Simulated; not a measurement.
**SbAs (honeycomb monolayer): band gap by G0W0 on PBE**

How far does one-shot GW move the PBE gap of SbAs (honeycomb monolayer)?

Program: an electronic-structure code. Level of theory: PBE, then G0W0 on it, plane waves, PAW. Results are calculated unless marked as measured.

### Step 1. Set-up

The cell holds 2 atoms: 1 As and 1 Sb. Cell: a = 3.860 Å, b = 3.860 Å, c = 30.200 Å, α = 90.0°, β = 90.0°, γ = 120.0°. Vacuum lies along c.

The start is a generated structure, not a measured one. Spin-orbit coupling is left out unless a step names it. The Coulomb interaction is cut off across the vacuum.

### Step 2. Relaxation

Gaps follow bond lengths, so the structure is brought to rest first.

This step: DFT, PBE-D3(BJ), plane waves, PAW; PAW set soft_1.

Input file input.yaml:

```yaml
crystal:
  lattice:
    - [3.86, 0.0, 0.0]
    - [-1.93, 3.3428580586, 0.0]
    - [0.0, 0.0, 30.2]
  atoms:
    - { symbol: As, position: [0.3333333333, 0.6666666667, 0.5251655629] }
    - { symbol: Sb, position: [0.6666666667, 0.3333333333, 0.4748344371] }
  periodic: [true, true, false]
kpoints:
  mp_grid: { grid: [6, 6, 1] }
hamiltonian:
  xc: pbe
  dispersion: d3bj
  pseudopotentials: { kind: paw, paw: { folder: soft_1 } }
scf:
  occupations: { method: fermi_dirac, width: 0.02 }
relax:
  f_tol: 0.01
  max_steps: 100
  cell: {}
```

Started as:

```
$ dft run input.yaml --threads 4 --pin off --max-ram 17510MiB --backend cpu --events-out ev --progress --plain --runs-dir out
```

Numbers of over 12 decimals in the logs are rounded to 6 here.

The program printed:

```text
Engine: dft, aarch64-unknown-linux-gnu
Pseudopotentials: kind: paw
Pseudopotential: As, paw, valence charge 15, recommended cutoff 420 eV (normal), soft_1/As.paw
Pseudopotential: Sb, paw, valence charge 15, recommended cutoff 420 eV (normal), soft_1/Sb.paw
Functional definition: PBE
  parameter kappa = 0.804
  parameter beta = 0.066725
  exchange = pbe_x(kappa = kappa, mu = beta*pi^2/3)
  correlation = pbe_c(beta = beta)
Crystal: 2 atoms, lattice volume = 389.684 Å³
Basis set: ecut = 420 eV, 7673 PW (Γ), exchange–correlation on 54×54×432 points (8 copies of the dense FFT grid, shifted against one another)
Bands: 19, of which v1, the nominal top of the filled ones, is band 15 counted from 1 (14 counted from 0)
Symmetry: 6 space group operations
Space group: P3m1 (ITA 156), of the structure as read, at distance tolerance 7.3e-5 Å
k-points: 7 of 36 (time reversal used)
Non-local potential: As, projectors of the file, l = 0: 2, l = 1: 2, l = 2: 3, l = 3: 1
Non-local potential: Sb, projectors of the file, l = 0: 2, l = 1: 2, l = 2: 2, l = 3: 1
PAW form: soft (Blöchl's): semilocal exchange-correlation on the pseudo side does not see the compensation charge
PAW one-centre angular grid: As, 590 points (default); XC on 64 Gauss nodes
PAW one-centre angular grid: Sb, 590 points (default); XC on 64 Gauss nodes
Initial density: superposition of atomic densities (neutral atoms: chi_scale 0, normalization atom)
Initial wavefunctions: pseudopotential atomic-orbital guess
Functional: x = pbe(κ = 0.804, μ = 0.219515), c = pbe(β = 0.066725)
iter 1 solved again at ethr=2.56e-3 eV; its pass at ethr=3.10e-3 eV (dr2=7.67e-1 eV) is discarded
SCF iter   1: F=—  HF=-11341.159548 eV  |F-HF|=—  |Δ(HF+E_count)|=         —  Δρ=9.69e-3  dr2=7.79e-1  ethr=2.56e-3  ⟨swp⟩=1.0  Hψ=1235  notcnv=0
preconditioner: auto → none  [insulator: Δε(μ)=1.653 eV  Ē_g=8.757 eV  σ=0.020 eV  W_gap=1.00  n_scr=16 (ndim 8)  ℏωp=5.9 eV  f_vac=0.798  D(μ)=0.00/eV (n_scr^D=0)  ε∞_Penn≈1.5]
SCF iter   2: F=—  HF=-11341.611375 eV  |F-HF|=—  |Δ(HF+E_count)|=   4.52e-1  Δρ=1.10e-2  dr2=5.15e0  ethr=2.56e-3  ⟨swp⟩=5.0  Hψ=435  notcnv=0  recentre
SCF iter   3: F=—  HF=-11341.096402 eV  |F-HF|=—  |Δ(HF+E_count)|=   5.15e-1  Δρ=6.68e-3  dr2=3.71e-1  ethr=2.56e-3  ⟨swp⟩=4.9  Hψ=392  notcnv=0
SCF iter   4: F=—  HF=-11341.055974 eV  |F-HF|=—  |Δ(HF+E_count)|=   4.04e-2  Δρ=3.92e-3  dr2=4.90e-2  ethr=1.24e-3  ⟨swp⟩=3.0  Hψ=234  notcnv=0
SCF iter   5: F=—  HF=-11341.051046 eV  |F-HF|=—  |Δ(HF+E_count)|=   4.93e-3  Δρ=5.02e-4  dr2=4.05e-3  ethr=1.63e-4  ⟨swp⟩=3.4  Hψ=247  notcnv=0
SCF iter   6: F=—  HF=-11341.050504 eV  |F-HF|=—  |Δ(HF+E_count)|=   5.43e-4  Δρ=2.52e-4  dr2=1.07e-4  ethr=1.35e-5  ⟨swp⟩=2.6  Hψ=204  notcnv=0
SCF iter   7: F=—  HF=-11341.050516 eV  |F-HF|=—  |Δ(HF+E_count)|=   1.21e-5  Δρ=8.36e-5  dr2=1.65e-5  ethr=3.55e-7  ⟨swp⟩=3.4  Hψ=282  notcnv=0
SCF iter   8: F=—  HF=-11341.050554 eV  |F-HF|=—  |Δ(HF+E_count)|=   3.85e-5  Δρ=8.99e-6  dr2=4.31e-7  ethr=5.50e-8  ⟨swp⟩=3.0  Hψ=192  notcnv=0
SCF iter   9: F=-11341.050554 eV  HF=-11341.050554 eV  |F-HF|=1.80e-8  |Δ(HF+E_count)|=   5.85e-8  Δρ=3.45e-6  dr2=5.73e-8  ethr=3.33e-10  ⟨swp⟩=7.1  Hψ=590  notcnv=0
SCF 1 converged in 9 iterations: F = -11341.050554 eV  dr2 = 5.73e-8
  greatest PAW one-centre occupation: 0.999 electrons in one spin orbital (limit 2), on the As atom at site 0 (counted from 0), in its partial waves of l = 2
relax step   1: F+E_penalty+E_count = -11341.05055424 eV  Δ(F+E_penalty+E_count) = +0.000e0 eV  max|allowed force component| = 1.468e-1 eV/Å  Δτ_max = 0.0000 Å  P = -0.487 N/m  Ω = 389.684 Å³  fix = [c, alpha, beta]  reactions: c -0.000 N/m  (9 SCF iters, dr2 threshold 1.00e-7 eV, accepted)
[...]
relax step   2: F+E_penalty+E_count = -11341.04739099 eV  Δ(F+E_penalty+E_count) = +3.163e-3 eV  max|allowed force component| = 3.593e-1 eV/Å  Δτ_max = 0.0214 Å  P = +0.096 N/m  Ω = 386.787 Å³  energy of the carried Pulay correction = +5.250e-5 eV  fix = [c, alpha, beta]  (7 SCF iters, dr2 threshold 2.00e-7 eV, rejected (line search))
[...]
relax step   3: F+E_penalty+E_count = -11341.05291744 eV  Δ(F+E_penalty+E_count) = -2.363e-3 eV  max|allowed force component| = 7.877e-3 eV/Å  Δτ_max = 0.0051 Å  P = -0.255 N/m  Ω = 387.679 Å³  energy of the carried Pulay correction = +3.630e-5 eV  fix = [c, alpha, beta]  reactions: c -0.000 N/m  (10 SCF iters, accepted)
[...]
relax step   4: F+E_penalty+E_count = -11341.05389615 eV  Δ(F+E_penalty+E_count) = -9.787e-4 eV  max|allowed force component| = 1.857e-2 eV/Å  Δτ_max = 0.0012 Å  P = -0.035 N/m  Ω = 384.653 Å³  energy of the carried Pulay correction = +9.143e-5 eV  fix = [c, alpha, beta]  reactions: c -0.000 N/m  (6 SCF iters, dr2 threshold 1.22e-7 eV, accepted)
[...]
relax step   5: F+E_penalty+E_count = -11341.05396299 eV  Δ(F+E_penalty+E_count) = -6.684e-5 eV  max|allowed force component| = 2.916e-3 eV/Å  Δτ_max = 0.0013 Å  P = +0.002 N/m  Ω = 383.924 Å³  energy of the carried Pulay correction = +1.048e-4 eV  fix = [c, alpha, beta]  reactions: c +0.000 N/m  (6 SCF iters, dr2 threshold 2.16e-8 eV, accepted)
[...]
relax step   6: F+E_penalty+E_count = -11341.05386328 eV  Δ(F+E_penalty+E_count) = +9.970e-5 eV  max|allowed force component| = 2.995e-3 eV/Å  Δτ_max = 0.0000 Å  P = +0.001 N/m  Ω = 383.924 Å³  fix = [c, alpha, beta]  reactions: c +0.000 N/m  stress off target by 1.40e-3 N/m on what of the cell is left free  SCF on the basis re-selected at this cell (its energy is not comparable with the rows above)  (7 SCF iters)
basis re-selected at this cell: Δ(F+E_penalty+E_count) = +9.970e-5 eV, ΔP = -0.000 N/m vs the last step (what re-selecting the basis moved, of the pressure what is left beyond the Pulay correction that the steps carried, after the strain that the cell walked since its last selection, with what the two solves' SCF thresholds leave and, on support functions, any second-order correction that the steps lacked; it is no m [...]
SCF converged after 7 iterations
Free energy (F): -11341.053863 eV
Harris-Foulkes:  -11341.053863 eV  (|F-HF|=3.64e-11)
Internal energy: -11341.053863 eV  (E = F + TS)
E sigma→0 (E₀):  -11341.053863 eV
Fermi energy:    -4.354446 eV
--- Per-component energies (eV) ---
  E_band       = -835.027838
  E_kinetic    = 258.527213
  E_local      = -45408.576561  (includes V_loc(G=0)·N_el)
  E_nonlocal   = -3.344755
  E_hartree    = 22475.200143
  E_xc         = -168.159968
  E_vxc        = -162.888995  (∫ρ·V_xc dr)
  E_paw        = -6556.930835  (= ΣΔE_a)
  E_vpaw       = -469.145049  (= ΣTr[D̂ρ^β])
  E_aug_tail   = 0.000132  (compensation charges beyond the density's cutoff)
  E_ewald      = 18062.678094
  E_disp       = -0.447327  (pairwise vdW)
  E_smearing   = -0.000000  (= −TS)
  E_closure    = 0.000000  (closes the sum)
  Σ components = -11341.053863   (vs F -11341.053863, Δ=0.00e0)
--- Forces (eV/Å), atoms counted from 1 ---
  atom   1  As     0.00000000     0.00000000     0.00299530
  atom   2  Sb     0.00000000    -0.00000000    -0.00299505
  max |Σ_I F_I| component: 2.47e-7 eV/Å
--- 2D stress c σ (N/m, compression-positive) ---
        0.001399      -0.000000       0.000000
       -0.000000       0.001399      -0.000000
        0.000000      -0.000000       0.000000
  P = ½ c Tr σ = 0.0014 N/m
--- Relaxed structure (5 steps of the walk, 4 accepted, 1 SCFs on fresh bases) ---
  F+E_penalty+E_count = -11341.05386328 eV   max|allowed force component| = 2.995e-3 eV/Å   (the final SCF, on the basis selected at the relaxed cell)
  cell:  # Å, volume = 383.9237 Å³
    - [3.831366, -1.0596544040384496e-18, 0]
    - [-1.915683, 3.318061, 0]
    - [0, 0, 30.2]
  atoms:
    - { symbol: As, position: [0.333333, 0.666667, 0.525080] }
    - { symbol: Sb, position: [0.666667, 0.333333, 0.474920] }
```

It took 14 s on 4 threads of Arm Neoverse N1, shared host; peak memory 0.58 GiB; 52 s of CPU time.

Step by step:

```
step  energy less that of the first step (eV)  largest force component (eV/Å)  volume (Å³)
   1                                   0.0000                          0.1468       389.68
   2                                   0.0032                          0.3593       386.79
   3                                  -0.0024                          0.0079       387.68
   4                                  -0.0033                          0.0186       384.65
   5                                  -0.0034                          0.0029       383.92
  6*                                  -0.0033                          0.0030       383.92
```

Relaxation steps marked * repeat the geometry before them on a plane-wave basis chosen anew for their cell, so energy and pressure can jump there. Relaxation step 2 was tried and not accepted.

The run keeps the 6 symmetry operations that it works with, so distortions that break them were not tested.

```
cell as run  before  after  change
      a (Å)   3.860  3.831  -0.7 %
      b (Å)   3.860  3.831  -0.7 %
```

The relaxed structure:

```
As Sb
1.0
     3.83137    0.00000    0.00000
    -1.91568    3.31806    0.00000
     0.00000    0.00000   30.20000
As Sb
1 1
Cartesian
  0.0000 2.2120 15.8574
  1.9157 1.1060 14.3426
```

### Step 3. Bands along the symmetry lines

The cheap functional maps the bands first; the places of the edges decide which points the dearer methods must see.

This step: DFT, PBE, plane waves, PAW; PAW set soft_1.

The cell differs from the one that the last finished run ended in (c 30.200 → 26.200 Å).

Input file input.yaml:

```yaml
crystal:
  lattice:
    - [3.8313664449, 0.0, 0.0]
    - [-1.9156832225, 3.3180606725, 0.0]
    - [0.0, 0.0, 26.2]
  atoms:
    - { symbol: As, position: [0.3333333333, 0.6666666667, 0.5289092242] }
    - { symbol: Sb, position: [0.6666666667, 0.3333333333, 0.4710907758] }
  periodic: [true, true, false]
kpoints:
  mp_grid: { grid: [6, 6, 1] }
  band_path:
    path:
      - [0, 0, 0]
      - [0.5, 0, 0]
      - [0.3333333333333, 0.3333333333333, 0]
      - [0, 0, 0]
    npoints: 10
hamiltonian:
  xc: pbe
  pseudopotentials: { kind: paw, paw: { folder: soft_1 } }
scf:
  occupations: { method: fermi_dirac, width: 0.02 }
  n_extra_bands: 4
output:
  eigenvalues: true
  forces: true
  stress: true
  write_density: true
  write_potential: true
  elf: true
  volumetric_format: npy
```

The program printed:

```text
[...]
Crystal: 2 atoms, lattice volume = 333.073 Å³
Basis set: ecut = 420 eV, 6519 PW (Γ), exchange–correlation on 54×54×360 points (8 copies of the dense FFT grid, shifted against one another)
Bands: 19, of which v1, the nominal top of the filled ones, is band 15 counted from 1 (14 counted from 0)
Symmetry: 6 space group operations
[...]
k-points: 7 of 36 (time reversal used)
[...]
SCF iter   9: F=-11340.606534 eV  HF=-11340.606534 eV  |F-HF|=2.40e-8  |Δ(HF+E_count)|=   5.29e-8  Δρ=3.50e-6  dr2=5.02e-8  ethr=3.33e-10  ⟨swp⟩=17.1  Hψ=1294  notcnv=0
SCF 1 converged in 9 iterations: F = -11340.606534 eV  dr2 = 5.02e-8
[...]
NSCF: frozen V_eff on 31 k-points
SCF converged after 9 iterations
Free energy (F): -11340.606534 eV
[...]
Internal energy: -11340.606534 eV  (E = F + TS)
E sigma→0 (E₀):  -11340.606534 eV
Fermi energy:    -4.354173 eV
[...]
--- Forces (eV/Å), atoms counted from 1 ---
  atom   1  As     0.00000000     0.00000000     0.03147386
  atom   2  Sb    -0.00000000    -0.00000000    -0.03147387
  max |Σ_I F_I| component: 1.52e-8 eV/Å
--- 2D stress c σ (N/m, compression-positive) ---
        0.595072      -0.000000       0.000000
       -0.000000       0.595072       0.000000
        0.000000       0.000000       0.000000
  P = ½ c Tr σ = 0.5951 N/m
--- Band table (eV; the first three rows and the last of 7) ---
  k-point 0: bands = [... 11 lower, -11.8506, -5.7223, -5.0577, -5.0577, -3.2517, -1.7283, -1.7283, -0.6171]
  k-point 1: bands = [... 11 lower, -11.8319, -7.0310, -5.6433, -5.5937, -2.9603, -1.4016 (-1.4016°), -1.2284, -0.1803]
  k-point 2: bands = [... 11 lower, -12.3680, -8.4074, -6.4390, -5.8850, -3.6287, -1.5959, -0.9471, 0.6588]
  k-point 6: bands = [... 11 lower, -13.5407, -9.0103, -7.1589, -6.7950, -3.4074, -1.3627, -0.6555, 2.2658]
  ° read free of the cell's end (the report's vacuum.weakly_bound_levels)
```

It took 6.1 s on 4 threads; peak memory 0.55 GiB; 23 s of CPU time.

In the SCF lines HF is the Harris–Foulkes energy and dr2 the Hartree energy of the density residual, in eV; the loop may stop once dr2 is under the threshold and the program's other checks hold. Hψ counts applications of the Hamiltonian.

Numbers from this step:

```yaml
filled_bands: 15
gap: 1.429 eV
valence_top_at: Γ
conduction_bottom_at: k = (0.000, 0.333, 0.000)
least_direct_gap: 1.806 eV
cell_height: 26.20 Å
thickness_between_outer_atoms: 1.515 Å
ionisation_potential_top_face: 5.230 eV
electron_affinity_top_face: 3.801 eV
```

The gap is indirect, with the least direct gap 0.38 eV higher.

The electronic bands at the labelled points (eV, zero at the top of the highest nominally filled band):

```
  point  band 12  band 13  band 14  band 15  band 16  band 17  band 18  band 19
      Γ    -6.79    -0.66     0.00     0.00     1.81     3.33     3.33     4.44
halfway    -6.90    -2.91    -1.02    -0.54     1.57     3.86     4.05     5.20
      M    -8.22    -3.24    -1.69    -1.55     1.75     2.83     4.07     5.62
halfway    -8.28    -3.46    -2.31    -1.53     2.19     3.37     3.73     6.12
      K    -8.48    -3.95    -2.10    -1.74     1.65     3.69     4.40     7.32
halfway    -7.02    -2.93    -2.02    -0.51     2.44     3.18     4.21     5.52
      Γ    -6.79    -0.66     0.00     0.00     1.81     3.33     3.33     4.44
```

The electronic bands as a text plot (rows in eV, shown from -8.0 to 4.4 only):

```
    4.2 |+      +++++++++++++++     +++++++++  ++++++++++++     +
    3.7 |   ++++++++++         ++++++++++++++              +++++
    3.1 |+++++        ++++++    ++++         ++++++++++++++++++++
    2.6 |   ++              ++++               ++++++++++++++
    2.1 | ++  ++++             +++++++       ++              +++
    1.6 |+        +++++++++++++       +++++++                   +
    1.1 |
    0.6 |
    0.0 |***                                                 ****
   -0.5 |*************                            ***************
   -1.0 |   **  **********                   *****       ****
   -1.5 |     **      ***********************         ***
   -2.0 |                      ****  ********       **   **
   -2.6 |       **                 **        **   **  ***
   -3.1 |         ****    ********             *******
   -3.6 |             ****        ****       **
   -4.1 |                             *******
   -4.6 |
   -5.1 |
   -5.7 |
   -6.2 |
   -6.7 |***********                                  ***********
   -7.2 |           ****                          ****
   -7.7 |               **                     ***
         Γ                   M           K                      Γ
```

ELF in the ca plane at fractional y = 0.333, with atoms of Sb within 0.2 Å of it. It is the smooth field of the valence electrons, not physical close to the nuclei.

Ten even steps from '0' (0.00) to '9' (0.86), each cell a mean:
```
00000000000002468865445654321000000000000000
00000000000024799853223442100000000000000000
00000000000136899741012331000000000000000000
00000000000136899740002331000000000000000000
00000000000025799853123432100000000000000000
00000000000012578865445654321000000000000000
00000000000000124555556666653200000000000000
00000000000000000112345667775310000000000000
00000000000000000011245667775310000000000000
00000000000000123454456666654210000000000000
```
Columns run along c (16.0 Å, from fractional 0.19 to 0.81 of the cell), rows up along a (3.8 Å). Atoms in or near the plane, at fractional coordinates: Sb at (0.47, 0.67).

Electrostatic potential energy in the ca plane at fractional y = 0.333, with atoms of Sb within 0.2 Å of it. With pseudopotentials it is smooth inside the atoms' cores, unlike the true potential.

Ten even steps from '0' (-38 eV) to '9' (0 eV), each cell a mean:
```
99999999999999999875457889999999999999999999
99999999999999999730003789999999999999999999
99999999999999998600000689999999999999999999
99999999999999998600000689999999999999999999
99999999999999999720002789999999999999999999
99999999999999999864347889999999999999999999
99999999999999999988888888999999999999999999
99999999999999999999998878899999999999999999
99999999999999999999998878899999999999999999
99999999999999999988888888999999999999999999
```
Columns run along c (16.0 Å, from fractional 0.19 to 0.81 of the cell; values clipped at the 3rd and 97th percentile), rows up along a (3.8 Å). Atoms in or near the plane, at fractional coordinates: Sb at (0.47, 0.67).

(Part 1 of 2 ends here.)

[Paths, hosts, dates, memory and timing lines, banners, echoed tables and standing remarks are left out of the program output.]

[Logs are printed without paths, hosts, clocks, repeated set-up lines and the standing remarks that a program may print on its own settings, such as how far it seeks lower states.]

[Runs of the session that timed out or met a known fault of the program may be left out.]

[Cells called generated may have been cut or substituted from an entry of the Crystallography Open Database or the Materials Project.]

[Hosts, paths, dates, database ids (printed as entryN), source tags and the programs' standing remarks are cut or masked in the printed files.]
